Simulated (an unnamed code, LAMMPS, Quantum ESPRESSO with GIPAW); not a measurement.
# 29Si and 17O NMR of a model of zirconosilicate glass

Wanted: shifts and quadrupolar couplings for each kind of site, and the spectra that follow. The system is a zirconosilicate glass of 27 atoms, Zr2Si5Ca3O17.

### Step 1. A classical quench

A glass has no crystal structure to start from, so one is made by melting and cooling.

5 SiO2, 2 ZrO2 and 3 CaO are placed at random in a cube, melted at 3500 K and cooled at 20 K/ps under a pair potential with partial charges, then annealed from 600 K and put through a short minimisation. The parameters are a working set for making starting structures, not a validated force field for this composition.

glass.data reads:

```
glass

27 atoms
4 atom types

0 7.2368 xlo xhi
0 7.2368 ylo yhi
0 7.2368 zlo zhi

Masses

1 28.085 # Si
2 91.224 # Zr
3 40.078 # Ca
4 15.999 # O

Atoms # charge

1 1 2.4000 2.8418 6.0831 1.8159
2 1 2.4000 7.1918 1.5965 0.1424
3 1 2.4000 3.2817 6.3404 3.9356
4 1 2.4000 0.6295 0.5050 3.0926
5 1 2.4000 3.2026 6.3872 7.0447
6 2 2.4000 4.8961 3.3540 7.1875
7 2 2.4000 1.1326 5.1682 0.8717
8 3 1.2000 3.0640 2.1577 6.4154
9 3 1.2000 5.6435 3.5010 3.2450
10 3 1.2000 3.9145 1.8858 4.1829
11 4 -1.2000 1.2902 2.9881 4.6590
12 4 -1.2000 0.3954 5.6719 5.4582
13 4 -1.2000 5.1700 6.9552 1.0725
14 4 -1.2000 6.2459 1.4762 3.2346
15 4 -1.2000 5.3468 5.0192 6.6454
16 4 -1.2000 2.4432 4.6850 5.9063
17 4 -1.2000 2.8006 1.7147 1.7762
18 4 -1.2000 6.5741 2.9961 5.0654
19 4 -1.2000 6.9400 5.4746 3.5555
20 4 -1.2000 4.5386 6.7924 5.6917
21 4 -1.2000 3.6231 3.7948 4.1530
22 4 -1.2000 5.5153 1.8534 6.0366
23 4 -1.2000 0.5404 0.2545 1.2171
24 4 -1.2000 0.4077 0.6627 5.1938
25 4 -1.2000 5.9434 2.5612 1.6449
26 4 -1.2000 0.3170 3.2337 1.9891
27 4 -1.2000 1.8990 4.9559 2.7725
```

in.glass reads:

```
units metal
atom_style charge
boundary p p p
read_data glass.data
pair_style hybrid/overlay coul/dsf 0.25 8.0 pedone 5.5
pair_coeff * * coul/dsf
pair_coeff 1 1 pedone 0 1 1 20 # Si-Si
pair_coeff 1 2 pedone 0 1 1 20 # Si-Zr
pair_coeff 1 3 pedone 0 1 1 20 # Si-Ca
pair_coeff 1 4 pedone 0.340554 2.0067 2.1 1 # Si-O
pair_coeff 2 2 pedone 0 1 1 20 # Zr-Zr
pair_coeff 2 3 pedone 0 1 1 20 # Zr-Ca
pair_coeff 2 4 pedone 0.206237 2.479675 2.436997 1 # Zr-O
pair_coeff 3 3 pedone 0 1 1 20 # Ca-Ca
pair_coeff 3 4 pedone 0.030211 2.241334 2.923245 5 # Ca-O
pair_coeff 4 4 pedone 0.042395 1.379316 3.618701 22 # O-O
neigh_modify every 1 delay 0 check yes one 4000
minimize 1e-6 1e-6 300 3000
reset_timestep 0
timestep 0.001
velocity all create 3500 1073 mom yes rot yes
thermo_style custom step temp pe press vol density
thermo 5000
fix 1 all nvt temp 3500 3500 0.1
run 20000
unfix 1
timestep 0.002
thermo 6666
dump 1 all custom 16000 quench.dump id type xs ys zs
dump_modify 1 sort id
fix 2 all nvt temp 3500 300 0.1
run 80000
unfix 2
undump 1
thermo 2500
fix 3 all npt temp 600 300 0.1 iso 1.0 1.0 1.0
run 15000
unfix 3
fix 4 all box/relax iso 0.0
minimize 1e-10 1e-8 2000 20000
write_dump all custom final.dump id type xs ys zs modify sort id
```

On the command line:

```
$ lmp -in in.glass -log none -nocite
```

Numbers of over 12 decimals in the logs are rounded to 6 here.

Output:

```text
LAMMPS
  orthogonal box = (0 0 0) to (7.2368 7.2368 7.2368)
  27 atoms
   Step          Temp          E_pair         E_mol          TotEng         Press
         0   0             -203.61756      0             -203.61756      241848.17
        91   0             -399.0648       0             -399.0648      -8635.6563
91 steps with 27 atoms
Minimization stats:
  Stopping criterion = linesearch alpha is zero
  Energy initial, next-to-last, final =
      -203.61756463393  -399.064802926694  -399.064802926694
   Step          Temp          PotEng         Press          Volume        Density
         0   3500          -399.0648       24514.488      379.00044      3.1330697
      5000   4118.5004     -387.22634      28564.309      379.00044      3.1330697
     10000   3549.1877     -382.67202      9170.5043      379.00044      3.1330697
     15000   3659.7284     -385.28338      64531.926      379.00044      3.1330697
     20000   3498.598      -388.67408      34036.497      379.00044      3.1330697
20000 steps with 27 atoms
   Step          Temp          PotEng         Press          Volume        Density
     20000   3498.598      -388.67408      34036.497      379.00044      3.1330697
     26664   4285.1734     -390.52105      35500.453      379.00044      3.1330697
     33330   3191.5292     -388.5798       42871.991      379.00044      3.1330697
     39996   2828.7096     -391.90365      50602.292      379.00044      3.1330697
     46662   2232.1843     -392.19086      17003.678      379.00044      3.1330697
     53328   2750.2659     -396.09916      40595.195      379.00044      3.1330697
     59994   2305.0221     -394.6735       63726.882      379.00044      3.1330697
     66660   2275.0527     -396.8347       13392.974      379.00044      3.1330697
     73326   1002.3393     -396.70549      4911.5835      379.00044      3.1330697
     79992   1023.8316     -400.17135      15947.662      379.00044      3.1330697
     86658   1072.3891     -400.2173       17570.195      379.00044      3.1330697
     93324   588.94945     -401.4412       19620.98       379.00044      3.1330697
     99990   405.71653     -402.71546      5311.9872      379.00044      3.1330697
    100000   333.52636     -402.4824       21127.321      379.00044      3.1330697
80000 steps with 27 atoms
   Step          Temp          PotEng         Press          Volume        Density
    100000   333.52636     -402.4824       21127.321      379.00044      3.1330697
    102500   481.83646     -401.27699     -6994.7279      388.98606      3.0526409
    105000   525.6652      -401.10898      17969.727      386.63926      3.0711697
    107500   391.13529     -402.00619      15.205752      381.83827      3.1097846
    110000   381.93186     -402.11515     -28828.693      391.62403      3.0320785
    112500   355.60835     -402.26186     -3491.9678      379.52967      3.1287008
    115000   327.37491     -402.30773      36496.16       374.50959      3.1706392
15000 steps with 27 atoms
WARNING: Energy due to 1 extra global DOFs will be included in minimizer energies
   Step          Temp          PotEng         Press          Volume        Density
    115000   327.37491     -402.30773      36496.16       374.50959      3.1706392
    115031   327.37491     -402.35592      23189.94       377.24716      3.1476308
31 steps with 27 atoms
Minimization stats:
  Stopping criterion = linesearch alpha is zero
  Energy initial, next-to-last, final =
     -402.307725807553   -402.35591900423   -402.35591900423
```

### Step 2. Relaxation by DFT

NMR parameters follow bond lengths and angles closely, so the start is relaxed by DFT first. Cell and atoms are free.

This step: DFT, PBE, plane waves, PAW, scalar-relativistic, relaxation; PAW set soft_1 (unnamed code).

input.yaml reads:

```yaml
crystal:
  lattice:
    - [7.2256234557, 0.0, 0.0]
    - [0.0, 7.2256234557, 0.0]
    - [0.0, 0.0, 7.2256234557]
  atoms:
    - { symbol: Zr, position: [0.723865, 0.326467, 0.150248] }
    - { symbol: Zr, position: [0.69737, 0.691867, 0.50976] }
    - { symbol: Si, position: [0.975977, 0.635125, 0.902003] }
    - { symbol: Si, position: [0.704179, 0.968262, 0.856302] }
    - { symbol: Si, position: [0.388717, 0.515712, 0.840114] }
    - { symbol: Si, position: [0.441172, 0.94023, 0.176343] }
    - { symbol: Si, position: [0.047376, 0.983092, 0.331946] }
    - { symbol: Ca, position: [0.865866, 0.249489, 0.602443] }
    - { symbol: Ca, position: [0.201168, 0.993077, 0.813399] }
    - { symbol: Ca, position: [0.404596, 0.280378, 0.48768] }
    - { symbol: O, position: [0.683117, 0.424773, 0.412418] }
    - { symbol: O, position: [0.210725, 0.94249, 0.173203] }
    - { symbol: O, position: [0.509374, 0.145667, 0.219235] }
    - { symbol: O, position: [0.311392, 0.310337, 0.79174] }
    - { symbol: O, position: [0.196797, 0.640337, 0.889504] }
    - { symbol: O, position: [0.87856, 0.575055, 0.713309] }
    - { symbol: O, position: [0.904947, 0.131044, 0.259748] }
    - { symbol: O, position: [0.521028, 0.911003, 0.955942] }
    - { symbol: O, position: [0.682669, 0.956353, 0.636328] }
    - { symbol: O, position: [0.141421, 0.067309, 0.509631] }
    - { symbol: O, position: [0.537122, 0.488763, 0.998785] }
    - { symbol: O, position: [0.88219, 0.852264, 0.906065] }
    - { symbol: O, position: [0.946559, 0.792492, 0.389383] }
    - { symbol: O, position: [0.922201, 0.511218, 0.063185] }
    - { symbol: O, position: [0.465213, 0.616275, 0.666867] }
    - { symbol: O, position: [0.751527, 0.183388, 0.901692] }
    - { symbol: O, position: [0.523026, 0.794128, 0.309557] }
  symmetry: { detect: false }
kpoints:
  mp_grid: { grid: [2, 2, 2] }
scf:
  occupations: { method: fermi_dirac, width: 0.05 }
hamiltonian:
  xc: pbe
  pseudopotentials: { kind: paw, paw: { folder: soft_1 } }
output:
  forces: true
  stress: true
relax:
  f_tol: 0.04
  max_steps: 160
  escape_saddle: false
  cell: { stress_tol: 0.4, fix: [] }
```

On the command line:

```
$ dft run input.yaml --threads 4 --pin off --max-ram 14336MiB --backend cpu --events-out ev --progress --plain --runs-dir out
```

Output:

```text
Engine: dft, aarch64-unknown-linux-gnu
Pseudopotentials: kind: paw
Pseudopotential: Zr, paw, valence charge 12, recommended cutoff 420 eV (normal), soft_1/Zr.paw
Pseudopotential: Si, paw, valence charge 4, recommended cutoff 420 eV (normal), soft_1/Si.paw
Pseudopotential: Ca, paw, valence charge 10, recommended cutoff 420 eV (normal), soft_1/Ca.paw
Pseudopotential: O, paw, valence charge 6, recommended cutoff 420 eV (normal), soft_1/O.paw
Functional definition: PBE
  parameter kappa = 0.804
  parameter beta = 0.066725
  exchange = pbe_x(kappa = kappa, mu = beta*pi^2/3)
  correlation = pbe_c(beta = beta)
Crystal: 27 atoms, lattice volume = 377.247 Å³
Basis set: ecut = 420 eV, 7249 PW (Γ), exchange–correlation on 100×100×100 points (8 copies of the dense FFT grid, shifted against one another)
Bands: 115, of which v1, the nominal top of the filled ones, is band 88 counted from 1 (87 counted from 0)
Symmetry: 1 space group operations
k-points: 8
Non-local potential: Zr, projectors of the file, l = 0: 3, l = 1: 2, l = 2: 2, l = 3: 1
Non-local potential: Si, projectors of the file, l = 0: 2, l = 1: 2, l = 2: 1
Non-local potential: Ca, projectors of the file, l = 0: 3, l = 1: 2, l = 2: 2
Non-local potential: O, projectors of the file, l = 0: 2, l = 1: 2, l = 2: 1
PAW form: soft (Blöchl's): semilocal exchange-correlation on the pseudo side does not see the compensation charge
PAW one-centre angular grid: Zr, 590 points (default); XC on 64 Gauss nodes
PAW one-centre angular grid: Si, 110 points (default); XC on 64 Gauss nodes
PAW one-centre angular grid: Ca, 110 points (default); XC on 64 Gauss nodes
PAW one-centre angular grid: O, 110 points (default); XC on 64 Gauss nodes
Initial density: superposition of atomic densities (chi_scale 0.1, normalization cell, long waves kept (reshape's long-wave potential 0.54 eV rms))
Initial wavefunctions: pseudopotential atomic-orbital guess
Functional: x = pbe(κ = 0.804, μ = 0.219515), c = pbe(β = 0.066725)
SCF iter   1: F=—  HF=-26693.359686 eV  |F-HF|=—  |Δ(HF+E_count)|=         —  Δρ=8.23e-2  dr2=4.18e1  ethr=3.10e-3  ⟨swp⟩=8.0  Hψ=4652  notcnv=0  defer=47
preconditioner: auto → Resta (q_TF=auto, 2.403 Å⁻¹)  ε∞=5.1  [insulator: Δε(μ)=1.423 eV  Ē_g=11.027 eV  σ=0.050 eV  W_gap=1.00  n_scr=80 (ndim 8)  ℏωp=22.3 eV  f_vac=0.048  D(μ)=0.00/eV (n_scr^D=0)  ε∞_Penn≈5.1]
SCF iter   2: F=—  HF=-26683.015139 eV  |F-HF|=—  |Δ(HF+E_count)|=    1.03e1  Δρ=3.92e-2  dr2=1.14e1  ethr=3.10e-3  ⟨swp⟩=3.0  Hψ=1864  notcnv=0  defer=160
SCF iter   3: F=—  HF=-26680.115083 eV  |F-HF|=—  |Δ(HF+E_count)|=    2.90e0  Δρ=1.78e-2  dr2=1.88e0  ethr=3.10e-3  ⟨swp⟩=3.6  Hψ=1865  notcnv=0  defer=164
SCF iter   4: F=—  HF=-26679.743509 eV  |F-HF|=—  |Δ(HF+E_count)|=   3.72e-1  Δρ=7.18e-3  dr2=2.17e-1  ethr=1.07e-3  ⟨swp⟩=3.2  Hψ=1538  notcnv=0  defer=166
SCF iter   5: F=—  HF=-26679.770612 eV  |F-HF|=—  |Δ(HF+E_count)|=   2.71e-2  Δρ=2.75e-3  dr2=3.64e-2  ethr=1.23e-4  ⟨swp⟩=3.8  Hψ=1323  notcnv=0  defer=166
SCF iter   6: F=—  HF=-26679.783268 eV  |F-HF|=—  |Δ(HF+E_count)|=   1.27e-2  Δρ=1.75e-3  dr2=1.23e-2  ethr=2.07e-5  ⟨swp⟩=2.0  Hψ=1341  notcnv=0  defer=166
SCF iter   7: F=—  HF=-26679.787742 eV  |F-HF|=—  |Δ(HF+E_count)|=   4.47e-3  Δρ=4.69e-4  dr2=1.34e-3  ethr=7.00e-6  ⟨swp⟩=2.0  Hψ=1233  notcnv=0  defer=166
SCF iter   8: F=—  HF=-26679.789100 eV  |F-HF|=—  |Δ(HF+E_count)|=   1.36e-3  Δρ=3.92e-4  dr2=5.59e-4  ethr=7.62e-7  ⟨swp⟩=2.0  Hψ=1333  notcnv=0  defer=166
SCF iter   9: F=—  HF=-26679.789275 eV  |F-HF|=—  |Δ(HF+E_count)|=   1.75e-4  Δρ=9.87e-5  dr2=5.22e-5  ethr=3.17e-7  ⟨swp⟩=2.0  Hψ=1310  notcnv=0  defer=166
SCF iter  10: F=—  HF=-26679.788499 eV  |F-HF|=—  |Δ(HF+E_count)|=   7.76e-4  Δρ=4.08e-5  dr2=6.90e-6  ethr=2.96e-8  ⟨swp⟩=2.0  Hψ=1486  notcnv=0  defer=166
[...]
SCF converged after 5 iterations
Free energy (F): -26682.394126 eV
Harris-Foulkes:  -26682.394126 eV  (|F-HF|=9.46e-9)
Internal energy: -26682.394126 eV  (E = F + TS)
E sigma→0 (E₀):  -26682.394126 eV
Fermi energy:    6.625469 eV
--- Per-component energies (eV) ---
  E_band       = -1144.501090
  E_kinetic    = 4516.228263
  E_local      = -12316.245364  (includes V_loc(G=0)·N_el)
  E_nonlocal   = 1410.733749
  E_hartree    = 4528.040816
  E_xc         = -2207.641131
  E_vxc        = -2653.265308  (∫ρ·V_xc dr)
  E_paw        = -13854.221009  (= ΣΔE_a)
  E_vpaw       = -1158.048941  (= ΣTr[D̂ρ^β])
  E_aug_tail   = 0.013528  (compensation charges beyond the density's cutoff)
  E_ewald      = -8759.302978
  E_smearing   = -0.000000  (= −TS)
  E_closure    = -0.000000  (closes the sum)
  Σ components = -26682.394126   (vs F -26682.394126, Δ=0.00e0)
--- Forces (eV/Å), atoms counted from 1 ---
  atom   1  Zr    -0.00193637     0.01032747    -0.01414652
  atom   2  Zr    -0.01635217     0.01250149     0.02264258
  atom   3  Si    -0.00189895    -0.00886590    -0.02243478
  atom   4  Si    -0.02069562     0.00117680     0.01381801
  atom   5  Si     0.00774747    -0.01577610    -0.00737674
  atom   6  Si     0.00567314    -0.01299958    -0.00056835
  atom   7  Si     0.02853131    -0.00192884     0.00521509
  atom   8  Ca     0.01426699     0.00835401    -0.00183670
  atom   9  Ca     0.00534399     0.00037637    -0.00349252
  atom  10  Ca    -0.02145586     0.00009352     0.00006554
  atom  11  O     -0.00744742    -0.02133715     0.01024661
  atom  12  O     -0.00537228    -0.00079368     0.00709511
  atom  13  O      0.00771581     0.00506876     0.00233957
  atom  14  O      0.00660156     0.00949786     0.01485595
[...]
atom  23  O     -0.00580107    -0.00444683    -0.00220678
  atom  24  O     -0.01838980    -0.00374327     0.00074002
  atom  25  O      0.02230443     0.01432781    -0.01615131
  atom  26  O      0.00302528    -0.01099685     0.00562146
  atom  27  O     -0.00060562    -0.00222351    -0.00353826
  max |Σ_I F_I| component: 2.66e-5 eV/Å
--- Stress (GPa, compression-positive) ---
        0.003433       0.035117       0.090196
        0.035117       0.217518       0.118531
        0.090194       0.118533       0.181164
  P = ⅓ Tr σ = 0.1340 GPa (1.340 kbar)
--- Relaxed structure (10 steps of the walk, 10 accepted, 1 SCFs on fresh bases) ---
  F+E_penalty+E_count = -26682.39412579 eV   max|allowed force component| = 2.853e-2 eV/Å   (the final SCF, on the basis selected at the relaxed cell)
  cell:  # Å, volume = 386.4337 Å³
    - [7.139079, 0.034790, 0.100915]
    - [0.034790, 7.349732, 0.125031]
    - [0.100915, 0.125031, 7.368513]
  atoms:
    - { symbol: Zr, position: [0.721948, 0.329163, 0.138791] }
    - { symbol: Zr, position: [0.700303, 0.695119, 0.499590] }
    - { symbol: Si, position: [0.974731, 0.631926, 0.878327] }
    - { symbol: Si, position: [0.713659, 0.970416, 0.857684] }
    - { symbol: Si, position: [0.368420, 0.486998, 0.845319] }
    - { symbol: Si, position: [0.444582, 0.946857, 0.197664] }
    - { symbol: Si, position: [0.050922, 0.991602, 0.336208] }
    - { symbol: Ca, position: [0.883416, 0.269811, 0.589547] }
    - { symbol: Ca, position: [0.224090, 0.992088, 0.826582] }
    - { symbol: Ca, position: [0.387474, 0.324157, 0.477568] }
    - { symbol: O, position: [0.692736, 0.435807, 0.393691] }
    - { symbol: O, position: [0.214388, 0.959485, 0.169880] }
    - { symbol: O, position: [0.515655, 0.141398, 0.261999] }
    - { symbol: O, position: [0.267173, 0.301541, 0.777189] }
    - { symbol: O, position: [0.205486, 0.654843, 0.871726] }
    - { symbol: O, position: [0.898048, 0.563386, 0.687046] }
    - { symbol: O, position: [0.919631, 0.163064, 0.271364] }
    - { symbol: O, position: [0.522412, 0.919713, 0.982686] }
    - { symbol: O, position: [0.659907, 0.942970, 0.648986] }
    - { symbol: O, position: [0.148601, 0.067305, 0.520552] }
    - { symbol: O, position: [0.490531, 0.454626, 1.025567] }
    - { symbol: O, position: [0.905765, 0.848591, 0.903489] }
    - { symbol: O, position: [0.929710, 0.808472, 0.373222] }
    - { symbol: O, position: [0.912539, 0.510029, 0.052308] }
    - { symbol: O, position: [0.490275, 0.561627, 0.667459] }
    - { symbol: O, position: [0.774578, 0.179223, 0.887397] }
    - { symbol: O, position: [0.501175, 0.776378, 0.324990] }
```

Wall time 50 s (4 threads of Arm Neoverse V2, shared host); peak memory 1.3 GiB.

Relaxation path:

```tsv
step	energy less that of the first step (eV)	largest force component (eV/Å)	pressure (GPa)	volume (Å³)
1	0.0000	3.6094	7.14	377.25
2	-1.6969	2.1981	3.16	384.33
3	-2.3551	0.7109	1.05	386.35
4	-2.4183	0.9647	-0.16	386.15
5	-2.5233	0.3327	0.04	384.90
6	-2.5524	0.2740	0.15	386.60
7	-2.5673	0.1007	-0.01	386.51
8	-2.5686	0.0633	0.09	386.33
9	-2.5703	0.0802	-0.02	386.30
10	-2.5713	0.0284	-0.01	386.43
11*	-2.6056	0.0285	0.13	386.43
```

Relaxation steps marked * repeat the geometry before them on a plane-wave basis chosen anew for their cell, so energy and pressure can jump there.

```tsv
cell as run	before	after	change
a (Å)	7.226	7.140	-1.2 %
b (Å)	7.226	7.351	+1.7 %
c (Å)	7.226	7.370	+2.0 %
α (°)	90.00	88.05	-2.2 %
β (°)	90.00	88.40	-1.8 %
γ (°)	90.00	89.44	-0.6 %
volume (Å³/atom)	13.97	14.31	+2.4 %
```

The atoms that moved most (Å, as changes of fractional coordinates times the final cell):

```tsv
atom	dx	dy	dz	length
O21	-0.331	-0.249	0.188	0.455
O25	0.177	-0.401	0.000	0.438
Ca10	-0.122	0.320	-0.071	0.350
O14	-0.317	-0.068	-0.113	0.344
O13	0.049	-0.026	0.315	0.320
O17	0.107	0.237	0.091	0.276
Si5	-0.145	-0.211	0.033	0.258
O16	0.136	-0.088	-0.193	0.252
```

The relaxed structure:

```xyz
27
Lattice="7.1391 0.0348 0.1009 0.0348 7.3497 0.1250 0.1009 0.1250 7.3685" Properties=species:S:1:pos:R:3 pbc="T T T"
Zr    5.1795    2.4617    1.1367
Zr    5.0741    5.1958    3.8388
Si    7.0693    4.7882    6.6493
Si    5.2152    7.2644    6.5132
Si    2.7324    3.6978    6.3268
Si    3.2268    6.9993    1.6197
Si    0.4320    7.3318    2.6065
Ca    6.3757    2.0875    4.4670
Ca    1.7177    7.4027    6.2373
Ca    2.8257    2.4557    3.5986
O     5.0004    3.2764    3.0253
O     1.5811    7.0807    1.3934
O     3.7127    1.0899    2.0003
O     1.9963    2.3227    5.7914
O     1.5777    4.9291    6.5259
O     6.5002    4.2579    5.2236
O     6.5984    1.2644    2.1127
O     3.8607    6.9007    7.4086
O     4.8094    7.0347    4.9666
O     1.1157    0.5649    3.8591
O     3.6212    3.4867    7.6632
O     6.5870    6.3814    6.8549
O     6.7031    6.0211    2.9450
O     6.5377    3.7869    0.5413
O     3.5870    4.2283    5.0379
O     5.6256    1.4551    6.6394
O     3.6377    5.7642    2.5423
```

(Continued in part 2 of 3.)

[Banner, clock, file and message-heading lines were taken out of the pw.x and gipaw.x logs.]

[Logs are printed without paths, hosts, clocks, repeated set-up lines and the standing remarks that a program may print on its own settings, such as how far it seeks lower states.]

[Hosts, paths, dates, database ids (printed as entryN), source tags and the programs' standing remarks are cut or masked in the printed files.]

[Where a shifted k mesh is named, it is that of the shielding runs; field gradients and relaxations by the unnamed code can have run on the unshifted mesh.]

[This study's Quantum ESPRESSO runs used a patched development version (8.0dev).]
